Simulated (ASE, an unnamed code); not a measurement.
# BN(111) slab, H on both faces (150 atoms): cheaper and dearer calculations compared, part 2 of 3

One fixed geometry of BN(111) slab, H on both faces (150 atoms) is solved on a ladder of settings. A setting counts as converged where the r.m.s. difference of forces stays under 1 % of the r.m.s. force.

unnamed code; Kohn-Sham DFT, PBE, PAW (set soft_2), plane waves.

The cell: 50 B, 50 N and 50 H. Beside vacuum, support functions can miss their usual error bounds without a warning. Only the Γ point is sampled in the main run, in a cell whose shortest periodic width is 11 Å.

So far. Step 3 (JTH PAW set (1320 eV)): Forces differ from the reference by 4.5 meV/Å r.m.s., 0.45 % of their size. It took 7.1 min and 11 cycles; the reference's time can't be set against it, since the two runs asked for unlike analyses. Step 4 (Functional RPBE): Forces differ from the reference by 66 meV/Å r.m.s., 6.5 % of their size; the gap by -0.061 eV.

## 5. Support functions medium

With localised support functions most steps grow linearly with size, though the diagonalisation grows faster unless the density matrix is cut; this run measures error and cost at this size.

This step: Kohn-Sham DFT, PBE, PAW (set soft_2), localised support functions (medium) (unnamed code).

input.yaml

```yaml
crystal:
  lattice:
    - [12.78449, 0.0, 0.0]
    - [6.39225, 11.07169, 0.0]
    - [0.0, 0.0, 16.81962]
  atoms:
    [... the 150 atom lines of step 2 ...]
kpoints:
  mp_grid: { grid: [1, 1, 1] }
hamiltonian:
  xc: pbe
scf:
  occupations: { method: fermi_dirac, width: 0.05 }
  eigensolver: { kind: { support_functions: { accuracy: medium } } }
  mixing: { beta: 0.4 }
  max_iter: 150
output:
  forces: true
  populations: true
  dos:
    method: { smearing: { sigma: 0.1 } }
    de: 0.1
    projected:
      site_lists:
        B: [B]
        H: [H]
        "N": ["N"]
        hydrogen: [100, 101, 102, 103, 104, 105, 106, 107, 108, 109, 110, 111, 112, 113, 114, 115, 116, 117, 118, 119, 120, 121, 122, 123, 124, 125, 126, 127, 128, 129, 130, 131, 132, 133, 134, 135, 136, 137, 138, 139, 140, 141, 142, 143, 144, 145, 146, 147, 148, 149]
  eigenvalues: true
```

Command:

```bash
dft run input.yaml --threads 4 --pin off --max-ram 15872MiB --backend cpu --events-out ev --progress --plain --runs-dir out
```

Numbers of over 12 decimals in the logs are rounded to 6 here.

The log of the run:

```text
Warning: scf.eigensolver.kind.support_functions: disabling space-group detection — the functions' gradient is summed over unrotated k-points, so no spatial operation reduces the k-mesh or symmetrises the density; time reversal is kept, so that k and −k are solved as one point where they differ and the mesh holds both, and exact exchange and, on two spinor components, a DFT+U term hold to it where the run has them: [...]
settings of this run that can trade accuracy for cost: scf.eigensolver.kind.support_functions [...]
[...]
Crystal: 150 atoms, lattice volume = 2380.748 Å³
Basis set: ecut = 420 eV, 46521 PW (Γ), exchange–correlation on 180×180×240 points (8 copies of the dense FFT grid, shifted against one another)
Bands: 270, of which v1, the nominal top of the filled ones, is band 225 counted from 1 (224 counted from 0)
Symmetry: 1 space group operations
k-points: 1
[...]
SCF iter   1: F=—  HF=-27918.645770 eV  |F-HF|=—  |Δ(HF+E_count)|=         —  Δρ=7.64e-2  dr2=1.80e2  ethr=1.00e-1
[...]
SCF iter  11: F=—  HF=-27889.231580 eV  |F-HF|=—  |Δ(HF+E_count)|=   2.21e-3  Δρ=2.18e-5  dr2=8.10e-6  ethr=7.23e-8  κ⁻¹=3.3e-7(r=7)
SCF iter  12: F=-27889.234956 eV  HF=-27889.234955 eV  |F-HF|=2.42e-7  |Δ(HF+E_count)|=   3.38e-3  Δρ=7.98e-6  dr2=1.65e-6  ethr=1.80e-9
SCF 1 converged in 12 iterations: F = -27889.251617 eV  dr2 = 1.65e-6
[...]
output.dos: on the support functions the solved levels are converged up to 5.031 eV from the Fermi level, so that the curves end at 4.401 eV, below the run's highest bands: a larger scf.n_extra_bands or scf.max_iter (beside forces or a stress its default or more) can extend them
SCF converged after 12 iterations
Stability not checked: this state was not tested for a lower state beside it, because the mixer in use, unlike msr1, does not test its closes by its own steps (another_mixer; see scf.mixing.algorithm and scf.lower_state_search)
Free energy (F): -27889.251617 eV
[...]
Internal energy: -27889.251587 eV  (E = F + TS)
E sigma→0 (E₀):  -27889.251602 eV
Entropy (-TS):   -0.000030 eV (-0.000 meV/atom)
Fermi energy:    0.145445 eV
[...]
Σ components = -27889.251617   (vs F -27889.251617, Δ=0.00e0)
--- Forces (eV/Å), atoms counted from 1 ---
  atom   1  B      1.03096046    -1.99763993     1.27322738
  atom   2  N      0.50528035     0.57314469    -0.45367856
  atom   3  B     -0.28182489     0.66590232    -0.79501918
  atom   4  N     -0.44072409     0.41739630    -1.80489085
[...]
atom 150  H      0.10636909     0.02840342    -0.14399683
  max |Σ_I F_I| component: 3.78e-3 eV/Å
--- Band table (eV) ---
[...]
--- Löwdin populations: 150 sites ---
  site symbol       q [e]
     0      B      2.6605
     1      N      5.3528
     2      B      2.9024
[...]
149      H      0.9416
  spilling = 0.006705 (of n_electrons = 450.000000)
[...]
```

Wall time 3.3 min (4 threads of Arm Neoverse V1, shared host); peak memory 5.4 GiB; 13 min of CPU time.

The program notes that the band table was not solved further than the SCF left it and it switched symmetry off.

Keys that differ from the reference: support_functions.accuracy = "medium", scf.max_iter = 150 and scf.mixing.beta = 0.4.

Forces differ from the reference by 4.5 meV/Å r.m.s., 0.44 % of their size, within a tolerance of 1 %; the energy by -3.7 meV/atom. It took 3.3 min and 12 cycles; the reference's time can't be set against it, since the two runs asked for unlike analyses.

## 6. Cutoff 500 eV

A higher cutoff tests whether the basis of the reference is converged. It goes from 420 to 500 eV.

This step: Kohn-Sham DFT, PBE, PAW (set soft_2), plane waves (unnamed code).

Edit input.yaml of step 5 so:

```diff
@@ -13,5 +13,2 @@
   occupations: { method: fermi_dirac, width: 0.05 }
-  eigensolver: { kind: { support_functions: { accuracy: medium } } }
-  mixing: { beta: 0.4 }
-  max_iter: 150
 output:
@@ -20,3 +17,3 @@
   dos:
-    method: { smearing: { sigma: 0.1 } }
+    method: { smearing: { sigma: 0.08 } }
     de: 0.1
@@ -29 +26,3 @@
   eigenvalues: true
+basis:
+  ecutwfc: "500 eV"
```

The log of the run:

```text
[...]
Crystal: 150 atoms, lattice volume = 2380.748 Å³
Basis set: ecut = 500 eV, 60535 PW (Γ), exchange–correlation on 192×192×250 points (8 copies of the dense FFT grid, shifted against one another)
Bands: 375, of which v1, the nominal top of the filled ones, is band 225 counted from 1 (224 counted from 0)
Symmetry: 1 space group operations
[...]
k-points: 1
[...]
SCF iter   1: F=—  HF=-27890.569127 eV  |F-HF|=—  |Δ(HF+E_count)|=         —  Δρ=6.93e-3  dr2=5.53e0  ethr=1.77e-3  ⟨swp⟩=9.0  Hψ=2259  notcnv=0  defer=104
[...]
SCF iter   8: F=—  HF=-27889.130430 eV  |F-HF|=—  |Δ(HF+E_count)|=   2.64e-6  Δρ=4.64e-6  dr2=4.20e-7  ethr=1.11e-9  ⟨swp⟩=2.0  Hψ=457  notcnv=0  defer=143
SCF iter   9: F=-27889.130430 eV  HF=-27889.130430 eV  |F-HF|=4.84e-10  |Δ(HF+E_count)|=   2.83e-7  Δρ=1.35e-6  dr2=3.83e-8  ethr=2.22e-11  ⟨swp⟩=32.0  Hψ=3864  notcnv=0
SCF 1 converged in 9 iterations: F = -27889.130430 eV  dr2 = 3.83e-8
[...]
SCF converged after 9 iterations
Free energy (F): -27889.130430 eV
[...]
Internal energy: -27889.130400 eV  (E = F + TS)
E sigma→0 (E₀):  -27889.130415 eV
Entropy (-TS):   -0.000030 eV (-0.000 meV/atom)
Fermi energy:    0.145764 eV
[...]
Σ components = -27889.130430   (vs F -27889.130430, Δ=0.00e0)
--- Forces (eV/Å), atoms counted from 1 ---
  atom   1  B      1.03102991    -1.99767063     1.27242108
  atom   2  N      0.50560975     0.57283946    -0.44977937
  atom   3  B     -0.28225745     0.66607128    -0.79613573
  atom   4  N     -0.44066742     0.41702897    -1.80432509
[...]
atom 150  H      0.10639584     0.02838112    -0.14172779
  max |Σ_I F_I| component: 2.44e-4 eV/Å
--- Band table (eV) ---
[...]
--- Löwdin populations: 150 sites ---
  site symbol       q [e]
     0      B      2.6606
     1      N      5.3526
     2      B      2.9025
[...]
149      H      0.9416
  spilling = 0.006704 (of n_electrons = 450.000000)
```

Run time: 55 s. Hardware: 4 threads; peak memory 3.4 GiB; 3.6 min of CPU time.

Forces differ from the reference by 2.6 meV/Å r.m.s., 0.26 % of their size, well within a tolerance of 1 %; the energy by -2.9 meV/atom.

## 7. K-mesh 2×2×1

A denser mesh tests the sampling of the Brillouin zone.

Edit input.yaml of step 6 so:

```diff
@@ -8,3 +8,3 @@
 kpoints:
-  mp_grid: { grid: [1, 1, 1] }
+  mp_grid: { grid: [2, 2, 1] }
 hamiltonian:
@@ -17,3 +17,3 @@
   dos:
-    method: { smearing: { sigma: 0.08 } }
+    method: { smearing: { sigma: 0.15 } }
     de: 0.1
@@ -26,3 +26 @@
   eigenvalues: true
-basis:
-  ecutwfc: "500 eV"
```

The log of the run:

```text
[...]
Crystal: 150 atoms, lattice volume = 2380.748 Å³
Basis set: ecut = 420 eV, 46521 PW (Γ), exchange–correlation on 180×180×240 points (8 copies of the dense FFT grid, shifted against one another)
Bands: 375, of which v1, the nominal top of the filled ones, is band 225 counted from 1 (224 counted from 0)
Symmetry: 1 space group operations
[...]
k-points: 4
[...]
SCF iter   1: F=—  HF=-27890.560909 eV  |F-HF|=—  |Δ(HF+E_count)|=         —  Δρ=6.88e-3  dr2=5.55e0  ethr=1.77e-3  ⟨swp⟩=7.5  Hψ=7968  notcnv=0  defer=491
[...]
SCF iter   8: F=—  HF=-27889.126453 eV  |F-HF|=—  |Δ(HF+E_count)|=   2.40e-6  Δρ=4.51e-6  dr2=3.49e-7  ethr=1.17e-9  ⟨swp⟩=2.0  Hψ=1741  notcnv=0  defer=563
SCF iter   9: F=-27889.126453 eV  HF=-27889.126453 eV  |F-HF|=3.15e-9  |Δ(HF+E_count)|=   2.49e-7  Δρ=1.25e-6  dr2=3.22e-8  ethr=2.22e-11  ⟨swp⟩=35.0  Hψ=16046  notcnv=0
SCF 1 converged in 9 iterations: F = -27889.126453 eV  dr2 = 3.22e-8
[...]
SCF converged after 9 iterations
the last check of whether an eigenvalue changes by more than its tolerance under the output density was not made (no_room)
Free energy (F): -27889.126453 eV
[...]
Internal energy: -27889.126445 eV  (E = F + TS)
E sigma→0 (E₀):  -27889.126449 eV
Entropy (-TS):   -0.000008 eV (-0.000 meV/atom)
Fermi energy:    0.140595 eV
[...]
Σ components = -27889.126453   (vs F -27889.126453, Δ=0.00e0)
--- Forces (eV/Å), atoms counted from 1 ---
  atom   1  B      1.02907692    -1.98926906     1.28468782
  atom   2  N      0.50268874     0.56954279    -0.45829779
  atom   3  B     -0.28187238     0.66563029    -0.78171107
  atom   4  N     -0.43893642     0.41832948    -1.82234291
[...]
atom 150  H      0.10591343     0.02861279    -0.14302832
  max |Σ_I F_I| component: 2.60e-4 eV/Å
--- Band table (eV) ---
[...]
--- Löwdin populations: 150 sites ---
  site symbol       q [e]
     0      B      2.6606
     1      N      5.3526
     2      B      2.9029
[...]
149      H      0.9415
  spilling = 0.006713 (of n_electrons = 450.000000)
```

Wall time 3.5 min (4 threads); peak memory 12 GiB; 14 min of CPU time.

The program notes that it cut back its work space to fit the memory limit.

Forces differ from the reference by 7.9 meV/Å r.m.s., 0.78 % of their size, within a tolerance of 1 %; the energy by -2.9 meV/atom and the gap by +0.010 eV. It took 3.5 min and 9 cycles; the reference's time can't be set against it, since the two runs asked for unlike analyses.

## 8. Support functions low

The cell is solved in localised support functions.

This step: Kohn-Sham DFT, PBE, PAW (set soft_2), localised support functions (low) (unnamed code).

Edit input.yaml of step 7 so:

```diff
@@ -8,3 +8,3 @@
 kpoints:
-  mp_grid: { grid: [2, 2, 1] }
+  mp_grid: { grid: [1, 1, 1] }
 hamiltonian:
@@ -13,2 +13,5 @@
   occupations: { method: fermi_dirac, width: 0.05 }
+  eigensolver: { kind: { support_functions: { accuracy: low } } }
+  mixing: { beta: 0.4 }
+  max_iter: 150
 output:
```

The log of the run:

```text
[...]
Crystal: 150 atoms, lattice volume = 2380.748 Å³
Basis set: ecut = 420 eV, 46521 PW (Γ), exchange–correlation on 180×180×240 points (8 copies of the dense FFT grid, shifted against one another)
Bands: 270, of which v1, the nominal top of the filled ones, is band 225 counted from 1 (224 counted from 0)
Symmetry: 1 space group operations
k-points: 1
[...]
SCF iter   1: F=—  HF=-27918.635122 eV  |F-HF|=—  |Δ(HF+E_count)|=         —  Δρ=7.64e-2  dr2=1.80e2  ethr=1.00e-1
[...]
SCF iter  10: F=—  HF=-27889.226143 eV  |F-HF|=—  |Δ(HF+E_count)|=   3.40e-3  Δρ=6.10e-5  dr2=2.46e-4  ethr=1.67e-7  κ⁻¹=3.4e-7(r=7)
SCF iter  11: F=-27889.228573 eV  HF=-27889.228570 eV  |F-HF|=2.56e-6  |Δ(HF+E_count)|=   2.43e-3  Δρ=2.14e-5  dr2=9.40e-6  ethr=5.46e-8
SCF 1 converged in 11 iterations: F = -27889.251611 eV  dr2 = 9.40e-6
[...]
SCF converged after 11 iterations
[...]
Free energy (F): -27889.251611 eV
[...]
Internal energy: -27889.251581 eV  (E = F + TS)
E sigma→0 (E₀):  -27889.251596 eV
Entropy (-TS):   -0.000030 eV (-0.000 meV/atom)
Fermi energy:    0.145095 eV
[...]
Σ components = -27889.251611   (vs F -27889.251611, Δ=0.00e0)
--- Forces (eV/Å), atoms counted from 1 ---
  atom   1  B      1.03112304    -1.99737125     1.27325730
  atom   2  N      0.50543442     0.57314476    -0.45360544
  atom   3  B     -0.28178065     0.66599156    -0.79479854
  atom   4  N     -0.44086028     0.41722451    -1.80467471
[...]
atom 150  H      0.10636679     0.02838914    -0.14452595
  max |Σ_I F_I| component: 1.40e-2 eV/Å
--- Band table (eV) ---
[...]
--- Löwdin populations: 150 sites ---
  site symbol       q [e]
     0      B      2.6605
     1      N      5.3527
     2      B      2.9024
[...]
149      H      0.9416
  spilling = 0.006705 (of n_electrons = 450.000000)
[...]
```

It took 2.9 min on 4 threads; peak memory 5.2 GiB.

Keys that differ from the reference: support_functions.accuracy = "low", scf.max_iter = 150 and scf.mixing.beta = 0.4.

Forces differ from the reference by 4.5 meV/Å r.m.s., 0.45 % of their size, within a tolerance of 1 %; the energy by -3.7 meV/atom. It took 2.9 min and 11 cycles; the reference's time can't be set against it, since the two runs asked for unlike analyses.

## 9. Changed: scf.lower_state_search = "off"

Changed here: scf.lower_state_search = "off".

This step: Kohn-Sham DFT, PBE, PAW (set soft_2), plane waves (unnamed code).

Edit input.yaml of step 8 so:

```diff
@@ -13,10 +13,8 @@
   occupations: { method: fermi_dirac, width: 0.05 }
-  eigensolver: { kind: { support_functions: { accuracy: low } } }
-  mixing: { beta: 0.4 }
-  max_iter: 150
+  lower_state_search: "off"
 output:
   forces: true
-  populations: true
+  populations: intrinsic
   dos:
-    method: { smearing: { sigma: 0.15 } }
+    method: { smearing: { sigma: 0.08 } }
     de: 0.1
```

The log of the run:

```text
[...]
Crystal: 150 atoms, lattice volume = 2380.748 Å³
Basis set: ecut = 420 eV, 46521 PW (Γ), exchange–correlation on 180×180×240 points (8 copies of the dense FFT grid, shifted against one another)
Bands: 375, of which v1, the nominal top of the filled ones, is band 225 counted from 1 (224 counted from 0)
Symmetry: 1 space group operations
[...]
k-points: 1
[...]
SCF iter   1: F=—  HF=-27890.136598 eV  |F-HF|=—  |Δ(HF+E_count)|=         —  Δρ=6.91e-3  dr2=5.53e0  ethr=1.77e-3  ⟨swp⟩=9.0  Hψ=2259  notcnv=0  defer=104
[...]
SCF iter   8: F=—  HF=-27888.693895 eV  |F-HF|=—  |Δ(HF+E_count)|=   2.65e-6  Δρ=4.58e-6  dr2=4.11e-7  ethr=1.06e-9  ⟨swp⟩=2.0  Hψ=457  notcnv=0  defer=143
SCF iter   9: F=-27888.693895 eV  HF=-27888.693895 eV  |F-HF|=4.31e-9  |Δ(HF+E_count)|=   2.61e-7  Δρ=1.37e-6  dr2=3.95e-8  ethr=2.22e-11  ⟨swp⟩=38.0  Hψ=3900  notcnv=0
SCF 1 converged in 9 iterations: F = -27888.693895 eV  dr2 = 3.95e-8
[...]
SCF converged after 9 iterations
Free energy (F): -27888.693895 eV
[...]
Internal energy: -27888.693865 eV  (E = F + TS)
E sigma→0 (E₀):  -27888.693880 eV
Entropy (-TS):   -0.000030 eV (-0.000 meV/atom)
Fermi energy:    0.145598 eV
[...]
Σ components = -27888.693895   (vs F -27888.693895, Δ=0.00e0)
--- Forces (eV/Å), atoms counted from 1 ---
  atom   1  B      1.03039260    -1.99612126     1.27227748
  atom   2  N      0.50443788     0.57298401    -0.44217704
  atom   3  B     -0.28180330     0.66504475    -0.80106017
  atom   4  N     -0.44017253     0.41700604    -1.80356254
[...]
atom 150  H      0.10629962     0.02835693    -0.14048144
  max |Σ_I F_I| component: 2.45e-4 eV/Å
--- Band table (eV) ---
[...]
--- intrinsic populations: 150 sites ---
  site symbol       q [e]
     0      B      2.6746
     1      N      5.3832
     2      B      2.9314
[...]
149      H      0.9555
  spilling = 0.000000 (of n_electrons = 450.000000)
```

The job ended after 42 s (4 threads; peak memory 2.8 GiB).

Forces differ from the reference by 0 meV/Å r.m.s., 0 % of their size. The change had no effect here: energy, forces and cycles are those of the reference.

## 10. All settings compared

Each row is set against the plane-wave reference (Kohn-Sham DFT, PBE, PAW (set soft_2), plane waves; r.m.s. force component 1.01 eV/Å). Energies are set beside the reference only for runs with its functional, potentials and electron count. Times are for 4 threads of Arm Neoverse V1, shared host. The reference's time includes ELF and grids, which some other runs skip.

```tsv
run	Δ force, r.m.s. (meV/Å)	share of r.m.s. force (%)	Δ energy (meV/atom)	Δ gap (eV)	cycles	time	host memory (GiB)
reference	-	-	-	-	9	46 s	2.8
JTH PAW set (1320 eV)	4.51	0.446	-	-0.0025	11	7.1 min	9.0
functional RPBE	66.2	6.53	-	-0.0607	9	42 s	2.8
support functions medium	4.49	0.444	-3.72	-6.0e-4	12	3.3 min	5.4
cutoff 500 eV	2.63	0.260	-2.91	1.0e-4	9	55 s	3.4
k-mesh 2×2×1	7.91	0.780	-2.88	0.0104	9	3.5 min	12
support functions low	4.54	0.448	-3.72	2.0e-4	11	2.9 min	5.2
scf.lower_state_search = "off"	0	0	0	0	9	42 s	2.8
```

(Continued in part 3 of 3.)

[Logs are printed without paths, hosts, clocks, repeated set-up lines and the standing remarks that a program may print on its own settings, such as how far it seeks lower states.]

[Hosts, paths, dates, database ids (printed as entryN), source tags and the programs' standing remarks are cut or masked in the printed files.]
